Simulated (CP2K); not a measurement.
# NEXAFS of urea monohydrate from linear-response TDDFT, part 3 of 3

Wanted: line positions and strengths at the N K and O K edges of urea monohydrate.

CP2K 2026.2; core excitations of urea monohydrate by linear-response TDDFT with core-valence separation.

So far. Step 6 (GW2X correction, O K edge): Against PBEh(45%) in aug-cc-pVDZ, the leading lines move by +4.71 eV (O4, to 533.11) and +5.83 eV (O5, to 535.57). Step 8 (Another basis, N K edge): Against PBEh(45%) in aug-cc-pVDZ, the leading lines move by -0.22 eV (N1, to 398.61) and -0.14 eV (N3, to 398.07); the strength of N1's goes from 0.0132 to 0.0182. The next line of N1 over the strength cut lies 0.62 eV higher, against 0.43.

**9. Another functional, O K edge**

Level of this step: core excitations by linear-response TDDFT with core-valence separation, all-electron GAPW, PBE0 (CP2K).

Changed: functional from PBEh(45%) to PBE0.

run.inp reads:

```
&GLOBAL
  PROJECT mol
  RUN_TYPE ENERGY
  PRINT_LEVEL LOW
  PREFERRED_DIAG_LIBRARY SCALAPACK
&END GLOBAL
&FORCE_EVAL
  &DFT
    BASIS_SET_FILE_NAME EMSL_BASIS_SETS
    POTENTIAL_FILE_NAME POTENTIAL
    AUTO_BASIS RI_XAS MEDIUM
    CHARGE 0
    &MGRID
      CUTOFF 300
      REL_CUTOFF 50
      NGRIDS 5
    &END MGRID
    &QS
      METHOD GAPW
    &END QS
    &POISSON
      PERIODIC NONE
      PSOLVER WAVELET
    &END POISSON
    &SCF
      SCF_GUESS ATOMIC
      EPS_SCF 1.0E-07
      MAX_SCF 60
    &END SCF
    &XC
      &XC_FUNCTIONAL
        &HYB_GGA_XC_PBEH
        &END HYB_GGA_XC_PBEH
      &END XC_FUNCTIONAL
      &HF
        FRACTION 0.25
        &MEMORY
          MAX_MEMORY 4800
        &END MEMORY
      &END HF
    &END XC
    &XAS_TDP
      &DONOR_STATES
        DEFINE_EXCITED BY_INDEX
        ATOM_LIST 4 5
        STATE_TYPES 1s 1s
        N_SEARCH 5
        LOCALIZE
      &END DONOR_STATES
      TAMM_DANCOFF T
      N_EXCITED 24
      GRID O 150 200
      &KERNEL
        RI_REGION 3
        &XC_FUNCTIONAL
          &HYB_GGA_XC_PBEH
          &END HYB_GGA_XC_PBEH
        &END XC_FUNCTIONAL
        &EXACT_EXCHANGE
          FRACTION 0.25
        &END EXACT_EXCHANGE
      &END KERNEL
    &END XAS_TDP
    &LOCALIZE
    &END LOCALIZE
  &END DFT
  &SUBSYS
    &CELL
      ABC 14 14 14
      PERIODIC NONE
    &END CELL
    &TOPOLOGY
      &CENTER_COORDINATES
      &END CENTER_COORDINATES
    &END TOPOLOGY
    &COORD
      N     0.393118    1.132669    1.677351
      C     0.115941    0.489651    0.483497
      N     0.662560   -0.763597    0.340465
      O    -0.591726    1.027499   -0.387572
      O    -0.944800   -1.106902   -2.069796
      H     1.240161    0.888832    2.181680
      H     0.166935    2.121936    1.670313
      H     0.898114   -1.286202    1.176949
      H     0.303304   -1.304435   -0.447242
      H    -0.964306   -0.206173   -1.653988
      H    -1.279302   -0.993278   -2.971657
    &END COORD
    &KIND N
      BASIS_SET aug-cc-pVDZ
      POTENTIAL ALL
    &END KIND
    &KIND C
      BASIS_SET aug-cc-pVDZ
      POTENTIAL ALL
    &END KIND
    &KIND O
      BASIS_SET aug-cc-pVDZ
      POTENTIAL ALL
    &END KIND
    &KIND H
      BASIS_SET aug-cc-pVDZ
      POTENTIAL ALL
    &END KIND
  &END SUBSYS
&END FORCE_EVAL
```

Started as:

```
> OMP_NUM_THREADS=2 cp2k.psmp -i run.inp -o run.out
```

Numbers of over 12 decimals in the logs are rounded to 6 here.

The program printed:

```text
 [... SCF ...]
 Total energy:                                              -301.437621
 [...]
  # Start of calculations for donor state of type 1s for atom   4 of kind O
    The following localized MO(s) have been associated with the donor state(s)
    based on the overlap with the components of a minimal STO basis:
                                             Spin   MO index     overlap(sum)
                                                1          2          0.99566
[...]
Mulliken population analysis retricted to the associated MO(s) yields:
                                                  Spin  MO index     charge
                                                     1         1      0.998
    Calculations done:
    First singlet XAS excitation energy (eV):                521.109966
  !===========================================================================!
  !     End of TDDFPT driven X-rays absorption spectroscopy calculations      !
  !===========================================================================!
 ENERGY| Total FORCE_EVAL ( QS ) energy [hartree]           -301.437621
```

Wall time 70 s (2 threads of Arm Neoverse V1, shared host); peak memory 2 GiB.

Against PBEh(45%) in aug-cc-pVDZ, the leading lines move by -8.06 eV (O4, to 520.34) and -8.63 eV (O5, to 521.11); the strength of O4's goes from 0.0316 to 0.0245. The next line of O4 over the strength cut lies 1.46 eV higher, against 2.82.

**10. Another basis, O K edge**

Changed: basis from aug-cc-pVDZ to pc-1. The orbitals of the earlier run with this functional and basis are copied in, so most of the SCF is skipped.

run.inp reads:

```
&GLOBAL
  PROJECT mol
  RUN_TYPE ENERGY
  PRINT_LEVEL LOW
  PREFERRED_DIAG_LIBRARY SCALAPACK
&END GLOBAL
&FORCE_EVAL
  &DFT
    BASIS_SET_FILE_NAME EMSL_BASIS_SETS
    POTENTIAL_FILE_NAME POTENTIAL
    AUTO_BASIS RI_XAS MEDIUM
    CHARGE 0
    &MGRID
      CUTOFF 300
      REL_CUTOFF 50
      NGRIDS 5
    &END MGRID
    &QS
      METHOD GAPW
    &END QS
    &POISSON
      PERIODIC NONE
      PSOLVER WAVELET
    &END POISSON
    &SCF
      SCF_GUESS RESTART
      EPS_SCF 1.0E-07
      MAX_SCF 60
    &END SCF
    &XC
      &XC_FUNCTIONAL
        &HYB_GGA_XC_PBEH
          _BETA 0.45
        &END HYB_GGA_XC_PBEH
      &END XC_FUNCTIONAL
      &HF
        FRACTION 0.45
        &MEMORY
          MAX_MEMORY 4800
        &END MEMORY
      &END HF
    &END XC
    &XAS_TDP
      &DONOR_STATES
        DEFINE_EXCITED BY_INDEX
        ATOM_LIST 4 5
        STATE_TYPES 1s 1s
        N_SEARCH 5
        LOCALIZE
      &END DONOR_STATES
      TAMM_DANCOFF T
      N_EXCITED 24
      GRID O 150 200
      &KERNEL
        RI_REGION 3
        &XC_FUNCTIONAL
          &HYB_GGA_XC_PBEH
            _BETA 0.45
          &END HYB_GGA_XC_PBEH
        &END XC_FUNCTIONAL
        &EXACT_EXCHANGE
          FRACTION 0.45
        &END EXACT_EXCHANGE
      &END KERNEL
    &END XAS_TDP
    &LOCALIZE
    &END LOCALIZE
  &END DFT
  &SUBSYS
    &CELL
      ABC 14 14 14
      PERIODIC NONE
    &END CELL
    &TOPOLOGY
      &CENTER_COORDINATES
      &END CENTER_COORDINATES
    &END TOPOLOGY
    &COORD
      N     0.393118    1.132669    1.677351
      C     0.115941    0.489651    0.483497
      N     0.662560   -0.763597    0.340465
      O    -0.591726    1.027499   -0.387572
      O    -0.944800   -1.106902   -2.069796
      H     1.240161    0.888832    2.181680
      H     0.166935    2.121936    1.670313
      H     0.898114   -1.286202    1.176949
      H     0.303304   -1.304435   -0.447242
      H    -0.964306   -0.206173   -1.653988
      H    -1.279302   -0.993278   -2.971657
    &END COORD
    &KIND N
      BASIS_SET pc-1
      POTENTIAL ALL
    &END KIND
    &KIND C
      BASIS_SET pc-1
      POTENTIAL ALL
    &END KIND
    &KIND O
      BASIS_SET pc-1
      POTENTIAL ALL
    &END KIND
    &KIND H
      BASIS_SET pc-1
      POTENTIAL ALL
    &END KIND
  &END SUBSYS
&END FORCE_EVAL
```

The program printed:

```text
 [... SCF ...]
 Total energy:                                              -301.329284
 [...]
  # Start of calculations for donor state of type 1s for atom   4 of kind O
    The following localized MO(s) have been associated with the donor state(s)
    based on the overlap with the components of a minimal STO basis:
                                             Spin   MO index     overlap(sum)
                                                1          1          0.99860
[...]
Mulliken population analysis retricted to the associated MO(s) yields:
                                                  Spin  MO index     charge
                                                     1         2      1.000
    Calculations done:
    First singlet XAS excitation energy (eV):                529.449339
  !===========================================================================!
  !     End of TDDFPT driven X-rays absorption spectroscopy calculations      !
  !===========================================================================!
 ENERGY| Total FORCE_EVAL ( QS ) energy [hartree]           -301.329284
```

The job ended after 11 s (2 threads; peak memory 1.4 GiB).

Against PBEh(45%) in aug-cc-pVDZ, the leading lines move by -0.62 eV (O4, to 527.78) and -0.29 eV (O5, to 529.45); the strength of O4's goes from 0.0316 to 0.0338. The next line of O4 over the strength cut lies 3.18 eV higher, against 2.82.

| atom | energy (eV) | states | strength, one atom |
| --- | --- | --- | --- |
| O4 (bonded to C, takes 1 H bond) | 527.78 | 1 | 0.0338 |
|  | 530.96 | 1 | 0.0015 |
|  | 532.05 | 1 | 0.0074 |
|  | 532.36 | 1 | 0.0055 |
| O5 (bonded to 2 H, gives 1 H bond, takes 1) | 529.45 | 1 | 0.0192 |
|  | 531.50 | 1 | 0.0073 |
|  | 532.36 | 1 | 0.0311 |
|  | 533.00 | 1 | 0.0055 |

**11. The N K edge level by level**

| level | exact exchange (%) | N1 (eV) | N3 (eV) |
| --- | --- | --- | --- |
| PBE | 0 | 381.42 | 381.25 |
| PBEh(45%) | 45 | 398.83* | 398.21 |
| PBEh(45%) + GW2X | 45 | 404.50* | 403.79 |

Leading lines; a star marks one with a weaker line over the strength cut below it.

**12. The O K edge level by level**

| level | exact exchange (%) | O4 (eV) | O5 (eV) |
| --- | --- | --- | --- |
| PBE0 | 25 | 520.34 | 521.11 |
| PBEh(45%) | 45 | 528.40 | 529.74 |
| PBEh(45%) + GW2X | 45 | 533.11 | 535.57 |

Leading lines.

**13. What came out**

| Property | Result |
| --- | --- |
| N 1s ionisation energy, PBEh(45%) + GW2X | N1 406.93 and N3 406.64 eV |
| O 1s ionisation energy, PBEh(45%) + GW2X | O4 537.01 and O5 538.24 eV |
| N K edge, leading lines, PBEh(45%) + GW2X | N1 404.50 eV and N3 403.79 eV |
| O K edge, leading lines, PBEh(45%) + GW2X | O4 533.11 eV and O5 535.57 eV |

What this shows: At PBEh(45%) + GW2X the leading lines run from N3 (bonded to C and 2 H, gives 1 H bond) to N1 (bonded to C and 2 H) over 0.71 eV. At the O K edge the leading line of O4 moves from 520.3 eV (PBE0) to 528.4 eV (PBEh(45%)); with GW2X it lies at 533.1 eV (PBEh(45%)). At PBEh(45%) + GW2X the leading lines run from O4 (bonded to C, takes 1 H bond) to O5 (bonded to 2 H, gives 1 H bond, takes 1) over 2.46 eV. Lines are vertical, at one geometry, with no vibrational structure. GW2X ionisation energies and lines can be off by 1 to 2 eV either way, and a good line position may hide errors that cancel. These values hold no scalar relativity, about 0.2 eV for N 1s. Rydberg lines, and the discretised continuum above threshold, depend on the basis and the box. This is one low-energy arrangement of the cluster, relaxed without a dispersion correction; others exist.

[Banner, clock and machine lines of the logs are left out without a mark of their own.]

[Logs are printed without paths, hosts, clocks, repeated set-up lines and the standing remarks that a program may print on its own settings, such as how far it seeks lower states.]

[Hosts, paths, dates, database ids (printed as entryN), source tags and the programs' standing remarks are cut or masked in the printed files.]
